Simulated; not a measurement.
# Ni wire along [100], 5 atoms a period: bands by functional and under strain, part 2 of 3

What gap, if any, does the Ni wire along [100], 5 atoms a period have, and how does it change with the functional and under strain?

DFT PBE, plane waves, PAW; relaxation of a wire's period (the session's first sound run).

So far, absolute moment (μB): step 2 (the relaxed wire) 4.51.

## 3. The perfect wire

This step: DFT PBE, plane waves, PAW; channels and complex bands of a perfect wire.

At the relaxed period the Bloch states of the perfect wire are found at each energy: those that move forward count the open channels, and those that decay describe how a disturbance dies away inside the wire itself. An energy step of 0.035 eV is under the 0.039 eV that the program asks for its thermal average at 300 K.

Contents of input.yaml:

```yaml
crystal:
  lattice:
    - [10.32, 0.0, 0.0]
    - [0.0, 10.32, 0.0]
    - [0.0, 0.0, 2.3939434978]
  atoms:
    - { symbol: Ni, position: [0.5, 0.5, 0.0], spin: 0.69 }
    - { symbol: Ni, position: [0.307551983, 0.5, 0.5], spin: 0.87 }
    - { symbol: Ni, position: [0.5, 0.307551983, 0.5], spin: 0.87 }
    - { symbol: Ni, position: [0.5, 0.692448017, 0.5], spin: 0.87 }
    - { symbol: Ni, position: [0.692448017, 0.5, 0.5], spin: 0.87 }
magnetization:
  spin_polarized: true
kpoints:
  mp_grid: { grid: [1, 1, 34] }
  band_path: { path: ["Γ", Z], npoints: 50 }
scf:
  occupations: { method: fermi_dirac, width: 0.05 }
hamiltonian:
  xc: pbe
output:
  transmission:
    e_range: [-2, 2]
    de: 0.035
    kmesh: [1, 1]
    reduced_basis: true
    leads: [[0, 0]]
  dos: { e_range: [-5, 4] }
  write_potential: true
  write_density: true
  volumetric_format: npy
  elf: true
```

The run is started by

```sh
$ dft run input.yaml --threads 8 --pin off --max-ram 16384MiB --backend cpu --events-out ev --progress --plain --runs-dir out
```

Numbers of over 12 decimals in the logs are rounded to 6 here.

Log:

```text
[...]
Crystal: 5 atoms, lattice volume = 254.961 Å³
Basis set: ecut = 420 eV, 4933 PW (Γ)
Bands: 57, of which v1, the nominal top of the filled ones, is band 45 counted from 1 (44 counted from 0)
Symmetry: 16 space group operations
[...]
k-points: 18 of 34
[...]
Starting moments: Σ|m| = 4.17 μB on 5 of 5 sites
[...]
SCF iter   1: F=—  HF=-29185.221362 eV  |F-HF|=—  |Δ(HF+E_count)|=         —  Δρ=3.19e-2 (↑3.19e-2 ↓1.78e-2)  dr2=1.10e1  dr2_m=4.40e-1  M=4.539 μB ∫|m|=4.707 μB  β_m=0.30  ethr=3.10e-3  ⟨swp⟩=8.8  Hψ=9865  notcnv=0  defer=3
[...]
SCF iter  13: F=-29191.391821 eV  HF=-29191.391821 eV  |F-HF|=1.17e-8  |Δ(HF+E_count)|=   1.71e-8  Δρ=1.37e-6 (↑7.35e-7 ↓1.37e-6)  dr2=1.45e-8  dr2_m=6.34e-10  M=4.150 μB ∫|m|=4.490 μB  ethr=1.32e-11  ⟨swp⟩=10.9  Hψ=8769  notcnv=0
SCF 1 converged in 13 iterations: F = -29191.391821 eV  dr2 = 1.45e-8
[...]
transmission: 6 of 36 steps passed
transmission: 9 of 36 steps passed
[...]
transmission: 36 of 36 steps passed
WARN: The output density's exchange-correlation potential varies sharply where the density is thin. Do not read a vacuum level from v_tot or v_xc, or from such a field of the output density. On a cell that repeats whose density bears no net charge and no dipole along the vacuum's axis use v_es (v_loc + v_h of the components); under efield.dipole_correction with no amplitude use v_es + v_field, which holds any externa [...]
NSCF: frozen V_eff on 51 k-points
SCF converged after 13 iterations
Magnetization: 4.1500 μB (47.0750 up, 42.9250 down)
Absolute magnetization: 4.4926 μB (∫|ρ↑−ρ↓|, with the PAW one-centre terms)
[...]
Per-site moments (μB) at R_I (Å): [(0.674849, 0.956537), (0.864884, 0.956537), (0.864884, 0.956537), (0.864884, 0.956537), (0.864884, 0.956537)]
Free energy (F): -29191.391821 eV
[...]
Internal energy: -29191.287980 eV  (E = F + TS)
E sigma→0 (E₀):  -29191.339901 eV
Entropy (-TS):   -0.103841 eV (-20.768 meV/atom)
Fermi energy:    0.542430 eV
[...]
--- Band table (eV; the first three rows and the last of 36) ---
  k-point 0 ↑: bands = [... 41 lower, -0.4254, -0.3933, -0.3478, -0.3478, -0.2862, 0.0871, 0.0871, 0.4138, ... 8 higher]
  k-point 1 ↑: bands = [... 41 lower, -0.3820, -0.3495, -0.3495, -0.3352, -0.2968, 0.0611, 0.0611, 0.4482, ... 8 higher]
  k-point 2 ↑: bands = [... 41 lower, -0.3495, -0.3495, -0.3323, -0.3268, -0.2857, -0.0094, -0.0094, 0.5444, ... 8 higher]
  k-point 17 ↓: bands = [... 41 lower, 0.5562, 0.9179, 0.9967, 0.9967, 2.5153, 3.1670, 3.3343, 3.3343, ... 8 higher]
--- Transmission ---
  basis      : 941 plane waves across, 3 finite elements along
  points     : 1, standing for a mesh of 1 x 1
  filling    : by the input's occupations and mesh, since the crystals that have channels conduct as metals do. If one of these is a semiconductor, that mesh has misplaced its level
  energies   : 115 from -2.000000 to 1.990000 eV about the Fermi level, 0.035000 eV apart; the leads are filled to 0.000000 eV, and channels, transmission and decay are at -0.005000 eV
  crystal 0  : Ni5, at the sites [0, 0], period 2.3939 Å: whole cells are its period
    offset         : up to 0.0000 Å between an atom of the period and one for which it stands
    filled         : 2.1 meV over the level at which it is neutral
    channels       : 4.000000e0 up, 1.000000e1 down
    conductance    : 4.7027e14 S/m² at 300 K; may be off by some 0.0 % by where its bands' edges are placed, 0.1 % from the distance to neutral
```

Run time: 80 s. Hardware: 8 threads of AMD EPYC 9R45, shared host; peak memory 3.1 GiB.

Numbers from this step:

| Quantity | Value |
| --- | --- |
| energy at zero smearing | -29191.3399 eV |
| total moment | 4.150 μB |
| absolute moment | 4.493 μB |
| channels at the energy nearest the Fermi level, spin up | 4 |
| channels at the energy nearest the Fermi level, spin down | 10 |
| conductance of the lead as this run defines it | 6.464 G₀ |
| band gap | 0 eV |

Open channels of the lead against energy, zero at the Fermi level:

```tsv
energy (eV)	spin up	spin down
-2.00	9	6
-1.90	4	0
-1.79	8	0
-1.69	12	0
-1.58	7	2
-1.48	12	4
-1.37	12	6
-1.23	12	8
-1.12	9	6
-1.02	6	5
-0.92	12	9
-0.81	4	11
-0.70	8	11
-0.60	5	13
-0.49	5	11
-0.39	3	8
-0.28	3	6
-0.18	3	8
-0.07	4	10
-0.01	4	10
0.07	4	11
0.17	4	9
0.28	5	8
0.38	5	8
0.48	5	6
0.59	5	5
0.69	5	5
0.80	5	5
0.91	5	5
1.01	5	5
1.11	5	5
1.22	5	5
1.36	5	5
1.47	5	5
1.57	6	5
1.68	6	6
1.78	5	6
1.89	5	6
1.99	5	5
```

Spin up; the slowest values at each energy, most degenerate partners merged, listed up to 1.5 1/Å. Table of Im kz of the slowest decaying states by energy, zero at the Fermi level:

```tsv
energy (eV)	decay 1 (Å⁻¹)	decay 2 (Å⁻¹)	decay 3 (Å⁻¹)	decay 4 (Å⁻¹)
-2.0000	0.220	0.246	0.275	0.293
-1.7550	0.235	0.269	0.272	0.526
-1.5100	0.121	0.135	0.186	0.223
-1.2650	0.262	0.45	0.470	0.475
-0.9850	0.0941	0.115	0.156	0.161
-0.7400	0.196	0.213	0.216	0.285
-0.4950	0.198	0.223	0.228	0.247
-0.2500	0.138	0.196	0.211	0.361
-0.0050	0.161	0.262	0.450	0.470
0.2400	0.296	0.423	0.545	0.560
0.4850	0.312	0.391	0.613	0.625
0.7650	0.315	0.342	0.649	0.677
1.0100	0.283	0.308	0.663	0.706
1.2550	0.197	0.291	0.670	0.726
1.5000	0.263	0.670	0.741	0.769
1.7450	0.223	0.663	0.753	0.797
```

Spin down; the slowest values at each energy, most degenerate partners merged, listed up to 1.5 1/Å. The Im kz of the slowest decaying states by energy, zero at the Fermi level:

```tsv
energy (eV)	decay 1 (Å⁻¹)	decay 2 (Å⁻¹)	decay 3 (Å⁻¹)	decay 4 (Å⁻¹)
-2.0000	0.284	0.321	0.359	0.427
-1.7550	0.180	0.222	0.273	0.313
-1.5100	0.162	0.174	0.200	0.217
-1.2650	0.206	0.216	0.286	0.287
-0.9850	0.0647	0.133	0.214	0.284
-0.7400	0.113	0.114	0.125	0.157
-0.4950	0.0961	0.277	0.297	0.373
-0.2500	0.0705	0.0796	0.0943	0.194
-0.0050	0.0840	0.149	0.189	0.386
0.2400	0.113	0.131	0.143	0.174
0.4850	0.0652	0.103	0.212	0.306
0.7650	0.182	0.301	0.334	0.369
1.0100	0.221	0.271	0.453	0.459
1.2550	0.216	0.234	0.534	0.544
1.5000	0.110	0.231	0.577	0.602
1.7450	0.214	0.593	0.632	0.666
```

Spin density in the ca plane at fractional y = 0.500, with atoms of Ni within 0.2 Å of it.

Ten even steps from '_' (0.0 e/Å³) to '@' (2.8 e/Å³), each cell a mean:
```
________________________
________________________
________________________
________________________
________________________
________________________
________..==++==..______
________::**@@**::______
__________......________
________________________
....__________________..
%%**::______________::**
==--..______________..--
________________________
________________________
________..::==::..______
________::##@@##::______
__________..::..________
________________________
________________________
________________________
________________________
________________________
________________________
```
Columns run along c (2.4 Å), rows up along a (10.3 Å). Atoms in or near the plane, at fractional coordinates: Ni at (0.00, 0.50), Ni at (0.50, 0.31), Ni at (0.50, 0.69).

ELF of down spins in the ca plane at fractional y = 0.500, with atoms of Ni within 0.2 Å of it. It is the smooth field of the valence electrons, not physical close to the nuclei.

Values, 24 rows by 12 columns, each cell a mean:
```
0.00 0.00 0.00 0.00 0.00 0.00 0.00 0.00 0.00 0.00 0.00 0.00
0.04 0.03 0.03 0.02 0.02 0.01 0.01 0.01 0.02 0.02 0.03 0.03
0.12 0.11 0.08 0.05 0.04 0.03 0.03 0.03 0.04 0.05 0.08 0.11
0.23 0.20 0.14 0.08 0.05 0.04 0.03 0.04 0.05 0.08 0.14 0.20
0.32 0.28 0.18 0.11 0.07 0.05 0.05 0.05 0.07 0.11 0.18 0.28
0.36 0.29 0.19 0.16 0.17 0.19 0.19 0.19 0.17 0.16 0.19 0.29
0.33 0.25 0.21 0.28 0.39 0.51 0.57 0.51 0.39 0.28 0.21 0.25
0.29 0.23 0.20 0.28 0.42 0.58 0.65 0.58 0.42 0.28 0.20 0.23
0.32 0.27 0.22 0.22 0.26 0.29 0.30 0.29 0.26 0.22 0.22 0.27
0.23 0.23 0.24 0.26 0.27 0.25 0.24 0.25 0.27 0.26 0.24 0.23
0.34 0.31 0.24 0.20 0.21 0.28 0.33 0.28 0.21 0.20 0.24 0.31
0.67 0.60 0.44 0.31 0.22 0.22 0.28 0.22 0.22 0.31 0.44 0.60
0.53 0.47 0.35 0.25 0.20 0.24 0.30 0.24 0.20 0.25 0.35 0.47
0.24 0.23 0.21 0.22 0.26 0.30 0.32 0.30 0.26 0.22 0.21 0.23
0.29 0.27 0.26 0.25 0.24 0.22 0.21 0.22 0.24 0.25 0.26 0.27
0.31 0.24 0.19 0.24 0.33 0.43 0.46 0.43 0.33 0.24 0.19 0.24
0.30 0.23 0.21 0.29 0.44 0.61 0.69 0.61 0.44 0.29 0.21 0.23
0.35 0.27 0.20 0.23 0.29 0.36 0.39 0.36 0.29 0.23 0.20 0.27
0.35 0.29 0.18 0.12 0.10 0.09 0.09 0.09 0.10 0.12 0.18 0.29
0.29 0.25 0.16 0.10 0.06 0.04 0.04 0.04 0.06 0.10 0.16 0.25
0.18 0.16 0.11 0.07 0.05 0.03 0.03 0.03 0.05 0.07 0.11 0.16
0.08 0.07 0.05 0.04 0.03 0.02 0.02 0.02 0.03 0.04 0.05 0.07
0.02 0.01 0.01 0.01 0.01 0.01 0.01 0.01 0.01 0.01 0.01 0.01
0.00 0.00 0.00 0.00 0.00 0.00 0.00 0.00 0.00 0.00 0.00 0.00
```
Columns run along c (2.4 Å), rows up along a (10.3 Å). Atoms in or near the plane, at fractional coordinates: Ni at (0.00, 0.50), Ni at (0.50, 0.31), Ni at (0.50, 0.69).

Valence density in the ca plane at fractional y = 0.500, with atoms of Ni within 0.2 Å of it. It is the smooth field of the valence electrons, not physical close to the nuclei.

Ten steps, logarithmic in the rise over the least value, from '_' (0 e/Å³) to '@' (51 e/Å³), each cell a mean:
```
________________________
________________________
________________________
________________________
________________________
______..::------::..____
......--**%%%%%%**--....
....::==**%%@@%%**==::..
......::--++++++--::....
........................
**++==::..........::==++
@@@@##==::......::==##@@
%%##++--..........--++##
----::..............::--
........::::--::::......
......--++##%%##++--....
....::==##@@@@@@##==::..
__....::==******==::....
________..........______
________________________
________________________
________________________
________________________
________________________
```
Columns run along c (2.4 Å), rows up along a (10.3 Å). Atoms in or near the plane, at fractional coordinates: Ni at (0.00, 0.50), Ni at (0.50, 0.31), Ni at (0.50, 0.69).

By hand: the program gives 4.7027 × 10^14 S/m² over the cell's cross-section of 106.50 Å² = 1.065 × 10^-18 m², so one cell conducts 5.008 × 10^-4 S. Divided by G0 = 2e²/h = 7.748 × 10^-5 S this is 6.46 G0, a resistance of 2.00 kΩ.

At the computed energy nearest the Fermi level there are 4 spin-up and 10 spin-down channels, and the thermal average gives 6.46 G₀.

## 4. Another level of theory, level LDA, cutoff 420 eV

This step: DFT LDA, plane waves, PAW; bands of a perfect wire at the PBE geometry.

The atoms stay at the PBE geometry and the functional changes. At fixed atoms LDA and the gradient-corrected functionals usually give like bands; this run checks that. Against the first PBE run of this kind, the mesh along the wire has 26 points against 34.

input.yaml, the sections that differ from step 3:

```yaml
kpoints:
  mp_grid: { grid: [1, 1, 26] }
  band_path: { path: ["Γ", Z], npoints: 50 }
hamiltonian:
  xc: lda
# crystal, magnetization, scf: as in step 3
# output: removed
```

Log:

```text
[...]
Crystal: 5 atoms, lattice volume = 254.961 Å³
Basis set: ecut = 420 eV, 4933 PW (Γ)
Bands: 57, of which v1, the nominal top of the filled ones, is band 45 counted from 1 (44 counted from 0)
Symmetry: 16 space group operations
[...]
k-points: 14 of 26
[...]
Starting moments: Σ|m| = 4.17 μB on 5 of 5 sites
[...]
SCF iter   1: F=—  HF=-28851.809632 eV  |F-HF|=—  |Δ(HF+E_count)|=         —  Δρ=2.78e-2 (↑2.78e-2 ↓1.87e-2)  dr2=1.05e1  dr2_m=4.15e-1  M=4.542 μB ∫|m|=4.683 μB  β_m=0.30  ethr=3.10e-3  ⟨swp⟩=9.2  Hψ=7795  notcnv=0  defer=9
[...]
SCF iter  11: F=-28857.854435 eV  HF=-28857.854435 eV  |F-HF|=8.69e-8  |Δ(HF+E_count)|=   2.42e-8  Δρ=5.60e-6 (↑1.72e-6 ↓5.60e-6)  dr2=9.88e-8  dr2_m=1.07e-8  M=4.062 μB ∫|m|=4.305 μB  ethr=1.11e-10  ⟨swp⟩=10.8  Hψ=6831  notcnv=0
SCF 1 converged in 11 iterations: F = -28857.854435 eV  dr2 = 9.88e-8
[...]
SCF converged after 11 iterations
Magnetization: 4.0623 μB (47.0312 up, 42.9688 down)
Absolute magnetization: 4.3075 μB (∫|ρ↑−ρ↓|, with the PAW one-centre terms)
[...]
Per-site moments (μB) at R_I (Å): [(0.647067, 0.956537), (0.847567, 0.956537), (0.847567, 0.956537), (0.847567, 0.956537), (0.847567, 0.956537)]
Free energy (F): -28857.854435 eV
[...]
Internal energy: -28857.735816 eV  (E = F + TS)
E sigma→0 (E₀):  -28857.795125 eV
Entropy (-TS):   -0.118619 eV (-23.724 meV/atom)
Fermi energy:    0.173567 eV
[...]
--- Band table (eV; the first three rows and the last of 28) ---
  k-point 0 ↑: bands = [... 41 lower, -0.7240, -0.6993, -0.6315, -0.6315, -0.5683, -0.2065, -0.2065, 0.1063, ... 8 higher]
  k-point 1 ↑: bands = [... 41 lower, -0.6757, -0.6376, -0.6376, -0.6165, -0.5875, -0.2501, -0.2501, 0.1638, ... 8 higher]
  k-point 2 ↑: bands = [... 41 lower, -0.6431, -0.6431, -0.6409, -0.6278, -0.5585, -0.3597, -0.3597, 0.3186, ... 8 higher]
  k-point 13 ↓: bands = [... 41 lower, 0.1962, 0.5261, 0.5707, 0.5707, 2.2423, 2.8170, 3.0449, 3.0449, ... 8 higher]
```

Elapsed: 3.6 s, on 8 threads; peak memory 1.3 GiB; 26 s of CPU time.

Numbers from this step:

```yaml
energy_at_zero_smearing: -28857.7951 eV
total_moment: 4.062 μB
absolute_moment: 4.307 μB
```

Site moment by atom:

```tsv
atom	site moment (μB)
Ni1	0.647
Ni2	0.848
Ni3	0.848
Ni4	0.848
Ni5	0.848
```

Bands cross the Fermi level, as under PBE at the relaxed period, with an absolute moment of 4.31 μB a cell.

## 5. Levels at the same atoms, level PBEsol, cutoff 420 eV

This step: DFT PBEsol, plane waves, PAW; bands of a perfect wire at the PBE geometry.

The atoms stay at the PBE geometry and the functional changes. At fixed atoms LDA and the gradient-corrected functionals usually give like bands; this run checks that. Against the first PBE run of this kind, the mesh along the wire has 26 points against 34.

Changes to input.yaml since step 4:

```diff
@@ -19,2 +19,2 @@
 hamiltonian:
-  xc: lda
+  xc: pbesol
```

Log:

```text
[...]
Crystal: 5 atoms, lattice volume = 254.961 Å³
Basis set: ecut = 420 eV, 4933 PW (Γ)
Bands: 57, of which v1, the nominal top of the filled ones, is band 45 counted from 1 (44 counted from 0)
Symmetry: 16 space group operations
[...]
k-points: 14 of 26
[...]
Starting moments: Σ|m| = 4.17 μB on 5 of 5 sites
[...]
k-point 0 ↑: bands = [... 41 lower, -0.4969, -0.4880, -0.4227, -0.4227, -0.3604, 0.0073, 0.0073, 0.3361, ... 8 higher]
  k-point 1 ↑: bands = [... 41 lower, -0.4511, -0.4269, -0.4269, -0.4002, -0.3790, -0.0365, -0.0365, 0.3939, ... 8 higher]
  k-point 2 ↑: bands = [... 41 lower, -0.4297, -0.4261, -0.4261, -0.3984, -0.3436, -0.1474, -0.1474, 0.5493, ... 8 higher]
  k-point 13 ↓: bands = [... 41 lower, 0.4709, 0.8216, 0.8818, 0.8818, 2.4248, 3.0581, 3.2162, 3.2162, ... 8 higher]
[key lines of the parts left out:]
SCF converged after 13 iterations
Magnetization: 4.1390 μB (47.0695 up, 42.9305 down)
Free energy (F): -29016.515294 eV
Fermi energy:    0.448603 eV
```

Wall time 3.8 s (8 threads); peak memory 1.3 GiB.

Bands cross the Fermi level, as under PBE at the relaxed period, with an absolute moment of 4.46 μB a cell.

For the absolute moment, step 4 gave 4.31 μB; this run, with PBEsol PBE, gives 4.46 μB (+4 %).

## 6. Levels at the same atoms, level r2SCAN, cutoff 500 eV

This step: DFT r2SCAN, plane waves, PAW; bands of a perfect wire at the PBE geometry.

The atoms stay at the PBE geometry and the functional changes. r2SCAN also reads the kinetic-energy density; it often gives larger moments and wider gaps than PBE, at a higher cost. Against the first PBE run of this kind, the cutoff is 500 eV against 420 and the mesh along the wire has 26 points against 34.

Changes to input.yaml since step 5:

```diff
@@ -19,2 +19,2 @@
 hamiltonian:
-  xc: pbesol
+  xc: r2scan
```

Log:

```text
[...]
Crystal: 5 atoms, lattice volume = 254.961 Å³
Basis set: ecut = 500 eV, 6501 PW (Γ), exchange–correlation on 320×320×72 points (64 copies of the dense FFT grid, shifted against one another)
Bands: 57, of which v1, the nominal top of the filled ones, is band 45 counted from 1 (44 counted from 0)
Symmetry: 16 space group operations
[...]
k-points: 14 of 26
[...]
k-point 0 ↑: bands = [... 41 lower, -0.7485, -0.5782, -0.4844, -0.4844, -0.4157, -0.2956, -0.2956, 0.1558, ... 8 higher]
  k-point 1 ↑: bands = [... 41 lower, -0.7612, -0.5746, -0.4978, -0.4978, -0.4367, -0.3410, -0.3410, 0.2188, ... 8 higher]
  k-point 2 ↑: bands = [... 41 lower, -0.7812, -0.5714, -0.5304, -0.5304, -0.4973, -0.4571, -0.4571, 0.3859, ... 8 higher]
  k-point 13 ↓: bands = [... 41 lower, 1.0093, 1.4893, 1.4893, 1.5920, 2.4310, 3.2429, 3.2429, 3.4704, ... 8 higher]
[key lines of the parts left out:]
SCF converged after 32 iterations
Magnetization: 4.8023 μB (47.4011 up, 42.5989 down)
Free energy (F): -29218.567137 eV
Fermi energy:    0.574718 eV
```

The job ended after 26 s (8 threads; peak memory 2.2 GiB).

Bands cross the Fermi level, as under PBE at the relaxed period, with an absolute moment of 5.35 μB a cell.

For the absolute moment, step 4 gave 4.31 μB; this run, with r2SCAN PBE and cutoff 500 eV, gives 5.35 μB (+24 %).

## 7. Another level of theory, level PBE, no spin, cutoff 420 eV

This step: DFT PBE, plane waves, PAW; bands of a perfect wire at the PBE geometry.

The same atoms without spin show what the magnetic order does to the bands. Against the first PBE run of this kind, the mesh along the wire has 26 points against 34.

input.yaml, the sections that differ from step 6:

```yaml
crystal:
  lattice:
    - [10.32, 0.0, 0.0]
    - [0.0, 10.32, 0.0]
    - [0.0, 0.0, 2.3939434978]
  atoms:
    - { symbol: Ni, position: [0.5, 0.5, 0.0] }
    - { symbol: Ni, position: [0.307551983, 0.5, 0.5] }
    - { symbol: Ni, position: [0.5, 0.307551983, 0.5] }
    - { symbol: Ni, position: [0.5, 0.692448017, 0.5] }
    - { symbol: Ni, position: [0.692448017, 0.5, 0.5] }
hamiltonian:
  xc: pbe
# kpoints, scf: as in step 6
# magnetization: removed
```

Log:

```text
[...]
Crystal: 5 atoms, lattice volume = 254.961 Å³
Basis set: ecut = 420 eV, 4933 PW (Γ)
Bands: 54, of which v1, the nominal top of the filled ones, is band 45 counted from 1 (44 counted from 0)
Symmetry: 16 space group operations
[...]
k-points: 14 of 26
[...]
--- Band table (eV; the first three rows and the last of 14) ---
  k-point 0: bands = [... 41 lower, 0.2178, 0.2734, 0.3725, 0.3725, 0.4421, 0.6605, 0.6605, 0.6845, ... 5 higher]
  k-point 1: bands = [... 41 lower, 0.2739, 0.3119, 0.3573, 0.3573, 0.4211, 0.6088, 0.6088, 0.7434, ... 5 higher]
  k-point 2: bands = [... 41 lower, 0.2705, 0.3199, 0.3199, 0.3615, 0.3785, 0.4826, 0.4826, 0.9059, ... 5 higher]
  k-point 13: bands = [... 41 lower, 0.3265, 0.5694, 0.5694, 0.5789, 2.4920, 2.9748, 3.3858, 3.3858, ... 5 higher]
[key lines of the parts left out:]
SCF converged after 12 iterations
Free energy (F): -29190.959897 eV
Fermi energy:    0.431019 eV
```

It took 1.6 s on 8 threads; peak memory 0.99 GiB.

The electronic bands at the labelled points (eV, zero at the Fermi level):

```tsv
point	band 41	band 42	band 43	band 44	band 45	band 46	band 47	band 48
Γ	-0.28	-0.21	-0.16	-0.06	-0.06	0.01	0.23	0.23
halfway	-0.68	-0.31	-0.28	-0.24	-0.24	0.04	0.20	0.20
Z	-0.10	-0.10	0.14	0.14	0.15	2.06	2.54	2.95
```

Bands cross the Fermi level, as under PBE at the relaxed period.

[end of part 2 of 3]

[Logs are printed without paths, hosts, clocks, repeated set-up lines and the standing remarks that a program may print on its own settings, such as how far it seeks lower states.]

[Hosts, paths, dates, database ids (printed as entryN), source tags and the programs' standing remarks are cut or masked in the printed files.]
